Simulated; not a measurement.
# Cs2Na2SO: complex band structure

Aim: relax a made-up compound, Cs2Na2SO, and see how good a tunnel barrier it would be. It is built by putting O for part of the S in the CsNaS structure of space group P4/nmm, with the volume rescaled by atomic radii. The parent structure comes from the Materials Project.

Calculated with an electronic-structure code; PBE DFT, plane waves, PAW files, in the first sound run; inputs show where later runs differ.

The structure was built from a prototype and need not be the compound's stable phase.

### Step 1. Starting point

Symmetry: P4mm, No. 99, tetragonal system. The conventional cell has a = 4.725 Å, b = 4.725 Å, c = 7.755 Å, α = 90.00°, β = 90.00°, γ = 90.00°. Cs has 2 S at 3.56 to 4.19 Å and 4 O at 3.56 Å and 4 Na at 3.60 Å and 4 Cs at 4.07 Å nearest. Nearest to Cs lie 1 O at 3.56 Å and 4 S at 3.56 Å and 4 Na at 3.60 Å. Na has 2 S at 2.79 Å and 2 O at 2.79 Å nearest. Nearest to O lie 4 Na at 2.79 Å and 5 Cs at 3.56 Å. S has 4 Na at 2.79 Å and 6 Cs at 3.56 to 4.19 Å nearest. It derives from CsNaS. O for part of the S in the CsNaS structure of space group P4/nmm. Farther neighbours and most contacts between anions are not listed.

### Step 2. Cell and atoms at rest

The substituted atoms don't fit the parent's cell, so cell and atoms relax together. A small smearing keeps the run stable in case the gap closes on the way.

The input, input.yaml:

```yaml
crystal:
  lattice:
    - [4.7247656635, 0.0, 0.0]
    - [0.0, 4.7247656635, 0.0]
    - [0.0, 0.0, 7.7546000492]
  atoms:
    - { symbol: Cs, position: [0.5, 0.0, 0.64944936] }
    - { symbol: Cs, position: [0.0, 0.5, 0.35055064] }
    - { symbol: Na, position: [0.5, 0.5, 0.0] }
    - { symbol: Na, position: [0.0, 0.0, 0.0] }
    - { symbol: O, position: [0.0, 0.5, 0.80970015] }
    - { symbol: S, position: [0.5, 0.0, 0.19029985] }
kpoints:
  mp_grid: { grid: [6, 6, 4] }
scf:
  occupations: { method: gaussian, width: 0.03 }
hamiltonian:
  xc: pbe
output:
  forces: true
  stress: true
relax:
  f_tol: 0.02
  max_steps: 60
  cell: {}
```

On the command line:

```sh
dft run input.yaml --threads 2 --pin off --max-ram 4096MiB --backend cpu --events-out ev --progress --plain --runs-dir out
```

Numbers of over 12 decimals in the logs are rounded to 6 here.

The log of the run:

```text
Engine: dft, aarch64-unknown-linux-gnu
Pseudopotentials: kind: paw
Pseudopotential: Cs, paw, valence charge 9, recommended cutoff 420 eV (normal), Cs.paw
Pseudopotential: Na, paw, valence charge 9, recommended cutoff 420 eV (normal), Na.paw
Pseudopotential: O, paw, valence charge 6, recommended cutoff 420 eV (normal), O.paw
Pseudopotential: S, paw, valence charge 6, recommended cutoff 420 eV (normal), S.paw
Functional definition: PBE
  parameter kappa = 0.804
  parameter beta = 0.066725
  exchange = pbe_x(kappa = kappa, mu = beta*pi^2/3)
  correlation = pbe_c(beta = beta)
Crystal: 6 atoms, lattice volume = 173.109 Å³
Basis set: ecut = 420 eV, 3361 PW (Γ), exchange–correlation on 64×64×108 points (8 copies of the dense FFT grid, shifted against one another)
Bands: 30, of which v1, the nominal top of the filled ones, is band 24 counted from 1 (23 counted from 0)
Symmetry: 8 space group operations
Space group: P4mm (ITA 99), of the structure as read, at distance tolerance 5.6e-5 Å
k-points: 30 of 144 (time reversal used)
Non-local potential: Cs, projectors of the file, l = 0: 3, l = 1: 2, l = 2: 2, l = 3: 2
Non-local potential: Na, projectors of the file, l = 0: 3, l = 1: 2, l = 2: 1
Non-local potential: O, projectors of the file, l = 0: 2, l = 1: 2, l = 2: 1
Non-local potential: S, projectors of the file, l = 0: 2, l = 1: 2, l = 2: 2
PAW form: soft (Blöchl's): semilocal exchange-correlation on the pseudo side does not see the compensation charge
PAW one-centre angular grid: Cs, 194 points (default); XC on 64 Gauss nodes
PAW one-centre angular grid: Na, 110 points (default); XC on 64 Gauss nodes
PAW one-centre angular grid: O, 110 points (default); XC on 64 Gauss nodes
PAW one-centre angular grid: S, 110 points (default); XC on 64 Gauss nodes
Initial density: superposition of atomic densities (neutral atoms: chi_scale 0, normalization atom), corrected by the library's trained network
Initial wavefunctions: pseudopotential atomic-orbital guess
Functional: x = pbe(κ = 0.804, μ = 0.219515), c = pbe(β = 0.066725)
SCF iter   1: F=—  HF=-15787.127367 eV  |F-HF|=—  |Δ(HF+E_count)|=         —  Δρ=1.39e-3  dr2=9.06e-3  ethr=1.77e-3  ⟨swp⟩=8.4  Hψ=4355  notcnv=0
preconditioner: auto → Resta (q_TF=auto, 2.203 Å⁻¹)  ε∞=3.3  [insulator: Δε(μ)=1.367 eV  Ē_g=9.835 eV  σ=0.030 eV  W_gap=1.00  n_scr=36 (ndim 8)  ℏωp=14.9 eV  f_vac=0.021  D(μ)=0.00/eV (n_scr^D=0)  ε∞_Penn≈3.3]
SCF iter   2: F=—  HF=-15787.125915 eV  |F-HF|=—  |Δ(HF+E_count)|=   1.45e-3  Δρ=6.76e-4  dr2=2.04e-3  ethr=1.89e-5  ⟨swp⟩=2.1  Hψ=1624  notcnv=0  defer=32
SCF iter   3: F=—  HF=-15787.125598 eV  |F-HF|=—  |Δ(HF+E_count)|=   3.16e-4  Δρ=3.30e-4  dr2=5.04e-4  ethr=4.25e-6  ⟨swp⟩=2.0  Hψ=1141  notcnv=0  defer=32
SCF iter   4: F=—  HF=-15787.125660 eV  |F-HF|=—  |Δ(HF+E_count)|=   6.19e-5  Δρ=5.69e-4  dr2=6.36e-4  ethr=1.05e-6  ⟨swp⟩=2.0  Hψ=1267  notcnv=0  defer=32
SCF iter   5: F=—  HF=-15787.125569 eV  |F-HF|=—  |Δ(HF+E_count)|=   9.10e-5  Δρ=1.24e-4  dr2=3.61e-5  ethr=1.05e-6  ⟨swp⟩=2.0  Hψ=1267  notcnv=0  defer=32
SCF iter   6: F=—  HF=-15787.125649 eV  |F-HF|=—  |Δ(HF+E_count)|=   7.97e-5  Δρ=2.46e-5  dr2=1.46e-6  ethr=7.52e-8  ⟨swp⟩=2.0  Hψ=1215  notcnv=0  defer=34
SCF iter   7: F=-15787.125650 eV  HF=-15787.125650 eV  |F-HF|=1.23e-7  |Δ(HF+E_count)|=   1.04e-6  Δρ=6.96e-6  dr2=9.70e-8  ethr=2.08e-10  ⟨swp⟩=3.0  Hψ=3777  notcnv=0
SCF 1 converged in 7 iterations: F = -15787.125650 eV  dr2 = 9.70e-8
  greatest PAW one-centre occupation: 0.999 electrons in one spin orbital (limit 2), on the Na atom at site 3 (counted from 0), in its partial waves of l = 0
relax step   1: F+E_penalty+E_count = -15787.12565019 eV  Δ(F+E_penalty+E_count) = +0.000e0 eV  max|allowed force component| = 5.798e-1 eV/Å  Δτ_max = 0.0000 Å  P = -1.550 GPa  Ω = 173.109 Å³  (7 SCF iters, dr2 threshold 1.00e-7 eV, accepted)
Crystal: 6 atoms, lattice volume = 163.518 Å³
Basis set: ecut = 420 eV, 3209 PW (Γ), exchange–correlation on 64×64×108 points (8 copies of the dense FFT grid, shifted against one another)
Initial density: handed on by an earlier stage of this run
Initial wavefunctions: those handed on with the density
iter 1 solved again at ethr=4.21e-4 eV; its pass at ethr=3.10e-3 eV (dr2=2.02e-1 eV) is discarded
SCF iter   1: F=—  HF=-15787.421623 eV  |F-HF|=—  |Δ(HF+E_count)|=         —  Δρ=1.31e-2  dr2=2.04e-1  ethr=4.21e-4  ⟨swp⟩=1.0  Hψ=5014  notcnv=0
preconditioner: auto → Resta (q_TF=auto, 2.224 Å⁻¹)  ε∞=3.4  [insulator: Δε(μ)=1.687 eV  Ē_g=9.868 eV  σ=0.030 eV  W_gap=1.00  n_scr=36 (ndim 8)  ℏωp=15.4 eV  f_vac=0.014  D(μ)=0.00/eV (n_scr^D=0)  ε∞_Penn≈3.4]
SCF iter   2: F=—  HF=-15787.366920 eV  |F-HF|=—  |Δ(HF+E_count)|=   5.47e-2  Δρ=6.46e-3  dr2=5.53e-2  ethr=4.21e-4  ⟨swp⟩=2.0  Hψ=1496  notcnv=0
SCF iter   3: F=—  HF=-15787.359250 eV  |F-HF|=—  |Δ(HF+E_count)|=   7.67e-3  Δρ=4.85e-3  dr2=3.37e-2  ethr=1.15e-4  ⟨swp⟩=2.6  Hψ=1536  notcnv=0
SCF iter   4: F=—  HF=-15787.353843 eV  |F-HF|=—  |Δ(HF+E_count)|=   5.41e-3  Δρ=8.46e-4  dr2=9.89e-4  ethr=7.01e-5  ⟨swp⟩=2.0  Hψ=1680  notcnv=0  defer=41
SCF iter   5: F=—  HF=-15787.353905 eV  |F-HF|=—  |Δ(HF+E_count)|=   6.24e-5  Δρ=1.34e-4  dr2=5.56e-5  ethr=2.06e-6  ⟨swp⟩=2.8  Hψ=1459  notcnv=0  defer=41
SCF iter   6: F=—  HF=-15787.353912 eV  |F-HF|=—  |Δ(HF+E_count)|=   7.20e-6  Δρ=4.56e-5  dr2=5.24e-6  ethr=1.16e-7  ⟨swp⟩=2.2  Hψ=1348  notcnv=0  defer=41
SCF iter   7: F=-15787.353916 eV  HF=-15787.353916 eV  |F-HF|=1.47e-7  |Δ(HF+E_count)|=   3.14e-6  Δρ=9.11e-6  dr2=2.54e-7  ethr=1.25e-9  ⟨swp⟩=3.0  Hψ=3689  notcnv=0
SCF 2 converged in 7 iterations: F = -15787.353916 eV  dr2 = 2.54e-7
relax step   2: F+E_penalty+E_count = -15787.35391568 eV  Δ(F+E_penalty+E_count) = -2.283e-1 eV  max|allowed force component| = 1.444e-1 eV/Å  Δτ_max = 0.1654 Å  P = -0.798 GPa  Ω = 163.518 Å³  energy of the carried Pulay correction = +4.419e-3 eV  (7 SCF iters, dr2 threshold 6.00e-7 eV, accepted)
Crystal: 6 atoms, lattice volume = 156.328 Å³
Basis set: ecut = 420 eV, 3033 PW (Γ), exchange–correlation on 64×64×108 points (8 copies of the dense FFT grid, shifted against one another)
iter 1 solved again at ethr=2.97e-5 eV; its pass at ethr=3.10e-3 eV (dr2=1.43e-2 eV) is discarded
SCF iter   1: F=—  HF=-15787.387254 eV  |F-HF|=—  |Δ(HF+E_count)|=         —  Δρ=3.47e-3  dr2=1.44e-2  ethr=2.97e-5  ⟨swp⟩=2.0  Hψ=5233  notcnv=0
preconditioner: auto → Resta (q_TF=auto, 2.241 Å⁻¹)  ε∞=3.5  [insulator: Δε(μ)=2.013 eV  Ē_g=10.026 eV  σ=0.030 eV  W_gap=1.00  n_scr=36 (ndim 8)  ℏωp=15.7 eV  f_vac=0.012  D(μ)=0.00/eV (n_scr^D=0)  ε∞_Penn≈3.5]
SCF iter   2: F=—  HF=-15787.384295 eV  |F-HF|=—  |Δ(HF+E_count)|=   2.96e-3  Δρ=1.95e-3  dr2=4.82e-3  ethr=2.97e-5  ⟨swp⟩=2.0  Hψ=1481  notcnv=0
SCF iter   3: F=—  HF=-15787.383865 eV  |F-HF|=—  |Δ(HF+E_count)|=   4.30e-4  Δρ=1.32e-3  dr2=2.84e-3  ethr=1.00e-5  ⟨swp⟩=2.0  Hψ=1460  notcnv=0
SCF iter   4: F=—  HF=-15787.383491 eV  |F-HF|=—  |Δ(HF+E_count)|=   3.75e-4  Δρ=2.59e-4  dr2=1.27e-4  ethr=5.92e-6  ⟨swp⟩=2.0  Hψ=1309  notcnv=0
SCF iter   5: F=—  HF=-15787.383525 eV  |F-HF|=—  |Δ(HF+E_count)|=   3.48e-5  Δρ=4.84e-5  dr2=4.98e-6  ethr=2.65e-7  ⟨swp⟩=2.8  Hψ=1344  notcnv=0
SCF iter   6: F=-15787.383529 eV  HF=-15787.383529 eV  |F-HF|=1.32e-7  |Δ(HF+E_count)|=   3.23e-6  Δρ=1.46e-5  dr2=3.25e-7  ethr=1.25e-9  ⟨swp⟩=3.0  Hψ=4003  notcnv=0
SCF 3 converged in 6 iterations: F = -15787.383529 eV  dr2 = 3.25e-7
relax step   3: F+E_penalty+E_count = -15787.38352867 eV  Δ(F+E_penalty+E_count) = -2.961e-2 eV  max|allowed force component| = 1.475e-1 eV/Å  Δτ_max = 0.0628 Å  P = +0.181 GPa  Ω = 156.328 Å³  energy of the carried Pulay correction = +7.901e-3 eV  (6 SCF iters, dr2 threshold 6.00e-7 eV, accepted)
[...]
relax step   4: F+E_penalty+E_count = -15787.38925313 eV  Δ(F+E_penalty+E_count) = -5.724e-3 eV  max|allowed force component| = 2.504e-2 eV/Å  Δτ_max = 0.0256 Å  P = +0.040 GPa  Ω = 157.372 Å³  energy of the carried Pulay correction = +7.386e-3 eV  (6 SCF iters, dr2 threshold 6.00e-7 eV, accepted)
[...]
relax step   5: F+E_penalty+E_count = -15787.39176259 eV  Δ(F+E_penalty+E_count) = -2.509e-3 eV  max|allowed force component| = 2.185e-2 eV/Å  Δτ_max = 0.0120 Å  P = +0.039 GPa  Ω = 157.520 Å³  energy of the carried Pulay correction = +7.313e-3 eV  (6 SCF iters, dr2 threshold 2.09e-7 eV, accepted)
[...]
relax step   6: F+E_penalty+E_count = -15787.39352451 eV  Δ(F+E_penalty+E_count) = -1.762e-3 eV  max|allowed force component| = 1.201e-2 eV/Å  Δτ_max = 0.0147 Å  P = -0.012 GPa  Ω = 158.184 Å³  energy of the carried Pulay correction = +6.988e-3 eV  (6 SCF iters, dr2 threshold 9.52e-8 eV, accepted)
[...]
relax step   7: F+E_penalty+E_count = -15787.39377053 eV  Δ(F+E_penalty+E_count) = -2.460e-4 eV  max|allowed force component| = 8.516e-3 eV/Å  Δτ_max = 0.0092 Å  P = -0.001 GPa  Ω = 158.379 Å³  energy of the carried Pulay correction = +6.892e-3 eV  (8 SCF iters, accepted)
[...]
relax step   8: F+E_penalty+E_count = -15787.39049614 eV  Δ(F+E_penalty+E_count) = +3.274e-3 eV  max|allowed force component| = 8.488e-3 eV/Å  Δτ_max = 0.0000 Å  P = -0.038 GPa  Ω = 158.379 Å³  stress off target by 5.28e-2 GPa  SCF on the basis re-selected at this cell (its energy is not comparable with the rows above)  (7 SCF iters)
[...]
relax step   9: F+E_penalty+E_count = -15787.39061203 eV  Δ(F+E_penalty+E_count) = -1.159e-4 eV  max|allowed force component| = 1.201e-2 eV/Å  Δτ_max = 0.0089 Å  P = +0.011 GPa  Ω = 158.328 Å³  energy of the carried Pulay correction = +1.514e-5 eV  (6 SCF iters, dr2 threshold 6.97e-9 eV, accepted)
iter 1 solved again at ethr=8.45e-6 eV; its pass at ethr=3.10e-3 eV (dr2=4.06e-3 eV) is discarded
SCF iter   1: F=—  HF=-15787.390395 eV  |F-HF|=—  |Δ(HF+E_count)|=         —  Δρ=4.98e-5  dr2=1.52e-7  ethr=8.45e-6  ⟨swp⟩=2.2  Hψ=5945  notcnv=0
eigensolver tolerance schedule: the retry pair's looser diagonalisation over-reported the residual by 26667.89 of it (diagonalisation noise at an unbounded share of the residual, at the tolerance the schedule requests for it); recorded, not acted on — ethr = c·dr2/N_el stays at c = 1.0e-1
preconditioner: auto → Resta (q_TF=auto, 2.236 Å⁻¹)  ε∞=3.5  [insulator: Δε(μ)=1.981 eV  Ē_g=9.975 eV  σ=0.030 eV  W_gap=1.00  n_scr=36 (ndim 8)  ℏωp=15.6 eV  f_vac=0.013  D(μ)=0.00/eV (n_scr^D=0)  ε∞_Penn≈3.5]
SCF iter   2: F=—  HF=-15787.390571 eV  |F-HF|=—  |Δ(HF+E_count)|=   1.76e-4  Δρ=2.57e-5  dr2=7.44e-8  ethr=3.17e-10  ⟨swp⟩=3.1  Hψ=2298  notcnv=0
SCF iter   3: F=—  HF=-15787.390589 eV  |F-HF|=—  |Δ(HF+E_count)|=   1.79e-5  Δρ=1.48e-5  dr2=2.24e-8  ethr=1.55e-10  ⟨swp⟩=2.0  Hψ=1559  notcnv=0
SCF iter   4: F=—  HF=-15787.390597 eV  |F-HF|=—  |Δ(HF+E_count)|=   7.80e-6  Δρ=5.97e-6  dr2=7.31e-9  ethr=4.67e-11  ⟨swp⟩=2.0  Hψ=1560  notcnv=0
SCF iter   5: F=—  HF=-15787.390598 eV  |F-HF|=—  |Δ(HF+E_count)|=   1.20e-6  Δρ=2.21e-6  dr2=8.07e-10  ethr=1.52e-11  ⟨swp⟩=2.0  Hψ=1242  notcnv=0
SCF iter   6: F=—  HF=-15787.390599 eV  |F-HF|=—  |Δ(HF+E_count)|=   1.83e-7  Δρ=5.77e-7  dr2=9.17e-11  ethr=1.68e-12  ⟨swp⟩=2.0  Hψ=1320  notcnv=0
SCF iter   7: F=-15787.390599 eV  HF=-15787.390599 eV  |F-HF|=1.53e-10  |Δ(HF+E_count)|=   1.06e-8  Δρ=7.17e-8  dr2=2.34e-12  ethr=1.00e-12  ⟨swp⟩=4.0  Hψ=2940  notcnv=0
SCF 10 converged in 7 iterations: F = -15787.390599 eV  dr2 = 2.34e-12
relax step  10: F+E_penalty+E_count = -15787.39059852 eV  Δ(F+E_penalty+E_count) = +1.350e-5 eV  max|allowed force component| = 1.204e-2 eV/Å  Δτ_max = 0.0000 Å  P = +0.011 GPa  Ω = 158.328 Å³  stress off target by 1.22e-2 GPa  SCF on the basis re-selected at this cell (its energy is not comparable with the rows above)  (7 SCF iters)
basis re-selected at this cell: Δ(F+E_penalty+E_count) = +1.350e-5 eV, ΔP = +0.000 GPa vs the last step (what re-selecting the basis moved, of the pressure what is left beyond the Pulay correction that the steps carried, after the strain that the cell walked since its last selection, with what the two solves' SCF thresholds leave and, on support functions, any second-order correction that the steps lacked; it is no m [...]
SCF converged after 7 iterations
Free energy (F): -15787.390599 eV
Harris-Foulkes:  -15787.390599 eV  (|F-HF|=1.53e-10)
Internal energy: -15787.390599 eV  (E = F + TS)
E sigma→0 (E₀):  -15787.390599 eV
Fermi energy:    6.159070 eV
--- Per-component energies (eV) ---
  E_band       = -471.176824
  E_kinetic    = 808.454782
  E_local      = -3990.466053  (includes V_loc(G=0)·N_el)
  E_nonlocal   = 367.098633
  E_hartree    = 1521.445805
  E_xc         = -600.813017
  E_vxc        = -539.068044  (∫ρ·V_xc dr)
  E_paw        = -11416.923527  (= ΣΔE_a)
  E_vpaw       = -160.090032  (= ΣTr[D̂ρ^β])
  E_aug_tail   = 0.002253  (compensation charges beyond the density's cutoff)
  E_ewald      = -2476.189474
  E_smearing   = -0.000000  (= −TS)
  E_closure    = -0.000000  (closes the sum)
  Σ components = -15787.390599   (vs F -15787.390599, Δ=0.00e0)
--- Forces (eV/Å), atoms counted from 1 ---
  atom   1  Cs    -0.00000000    -0.00000000     0.00468432
  atom   2  Cs     0.00000000     0.00000000    -0.00597303
  atom   3  Na    -0.00000000     0.00000000     0.00449335
  atom   4  Na     0.00000000    -0.00000000     0.00449335
  atom   5  O      0.00000000     0.00000000    -0.01204204
  atom   6  S     -0.00000000    -0.00000000     0.00434409
  max |Σ_I F_I| component: 4.42e-8 eV/Å
--- Stress (GPa, compression-positive) ---
        0.012232      -0.000000      -0.000000
       -0.000000       0.012232       0.000000
       -0.000000       0.000000       0.008882
  P = ⅓ Tr σ = 0.0111 GPa (0.111 kbar)
--- Relaxed structure (8 steps of the walk, 8 accepted, 2 SCFs on fresh bases) ---
  F+E_penalty+E_count = -15787.39059852 eV   max|allowed force component| = 1.204e-2 eV/Å   (the final SCF, on the basis selected at the relaxed cell)
  cell:  # Å, volume = 158.3279 Å³
    - [4.460408, 0, 0]
    - [0, 4.460408, 0.0]
    - [0, 0.0, 7.958078]
  atoms:
    - { symbol: Cs, position: [0.5, 0, 0.665104] }
    - { symbol: Cs, position: [0, 0.5, 0.355718] }
    - { symbol: Na, position: [0.5, 0.5, -0.020652] }
    - { symbol: Na, position: [0, 0, -0.020652] }
    - { symbol: O, position: [0, 0.5, 0.829094] }
    - { symbol: S, position: [0.5, 0, 0.191388] }
```

Run time: 50 s. Hardware: 2 threads of Arm Neoverse V2, shared host; peak memory 0.46 GiB.

The steps of the relaxation:

| step | energy less that of the first step (eV) | largest force component (eV/Å) | pressure (GPa) | volume (Å³) |
| --- | --- | --- | --- | --- |
| 1 | 0.0000 | 0.5798 | -1.55 | 173.11 |
| 2 | -0.2283 | 0.1444 | -0.80 | 163.52 |
| 3 | -0.2579 | 0.1475 | 0.18 | 156.33 |
| 4 | -0.2636 | 0.0250 | 0.04 | 157.37 |
| 5 | -0.2661 | 0.0218 | 0.04 | 157.52 |
| 6 | -0.2679 | 0.0120 | -0.01 | 158.18 |
| 7 | -0.2681 | 0.0085 | 0.00 | 158.38 |
| 8* | -0.2648 | 0.0085 | -0.04 | 158.38 |
| 9 | -0.2650 | 0.0120 | 0.01 | 158.33 |
| 10* | -0.2649 | 0.0120 | 0.01 | 158.33 |

Relaxation steps marked * repeat the geometry before them on a plane-wave basis chosen anew for their cell, so energy and pressure can jump there.

The run keeps the 8 symmetry operations that it works with, so distortions that break them were not tested.

| conventional cell, symmetrised | before | after | change |
| --- | --- | --- | --- |
| a (Å) | 4.725 | 4.460 | -5.6 % |
| b (Å) | 4.725 | 4.460 | -5.6 % |
| c (Å) | 7.755 | 7.958 | +2.6 % |
| volume (Å³/atom) | 28.85 | 26.39 | -8.5 % |

The atoms that moved most (Å, as changes of fractional coordinates times the final cell):

| atom | dx | dy | dz | length |
| --- | --- | --- | --- | --- |
| Na3 | 0.000 | 0.000 | -0.164 | 0.164 |
| Na4 | 0.000 | 0.000 | -0.164 | 0.164 |
| O5 | 0.000 | 0.000 | 0.154 | 0.154 |
| Cs1 | 0.000 | 0.000 | 0.125 | 0.125 |
| Cs2 | 0.000 | 0.000 | 0.041 | 0.041 |
| S6 | 0.000 | 0.000 | 0.009 | 0.009 |

The relaxed structure:

```cif
data_structure
_symmetry_space_group_name_H-M 'P 1'
_symmetry_Int_Tables_number 1
_cell_length_a 4.4604
_cell_length_b 4.4604
_cell_length_c 7.9581
_cell_angle_alpha 90.000
_cell_angle_beta 90.000
_cell_angle_gamma 90.000
_cell_volume 158.33
loop_
_atom_site_label
_atom_site_type_symbol
_atom_site_fract_x
_atom_site_fract_y
_atom_site_fract_z
_atom_site_occupancy
Cs1 Cs 0.50000 0.00000 0.66510 1
Cs2 Cs 0.00000 0.50000 0.35572 1
Na3 Na 0.50000 0.50000 0.97935 1
Na4 Na 0.00000 0.00000 0.97935 1
O5 O 0.00000 0.50000 0.82909 1
S6 S 0.50000 0.00000 0.19139 1
```

This step gave:

| Item | Value |
| --- | --- |
| free energy | -15787.3906 eV |
| Fermi energy | 6.159 eV |
| pressure | 0.01112 GPa |

The largest force component on a free atom ends at 0.012 eV/Å.

(Part 1 of 3 ends here.)

[Logs are printed without paths, hosts, clocks, repeated set-up lines and the standing remarks that a program may print on its own settings, such as how far it seeks lower states.]

[Hosts, paths, dates, database ids (printed as entryN), source tags and the programs' standing remarks are cut or masked in the printed files.]
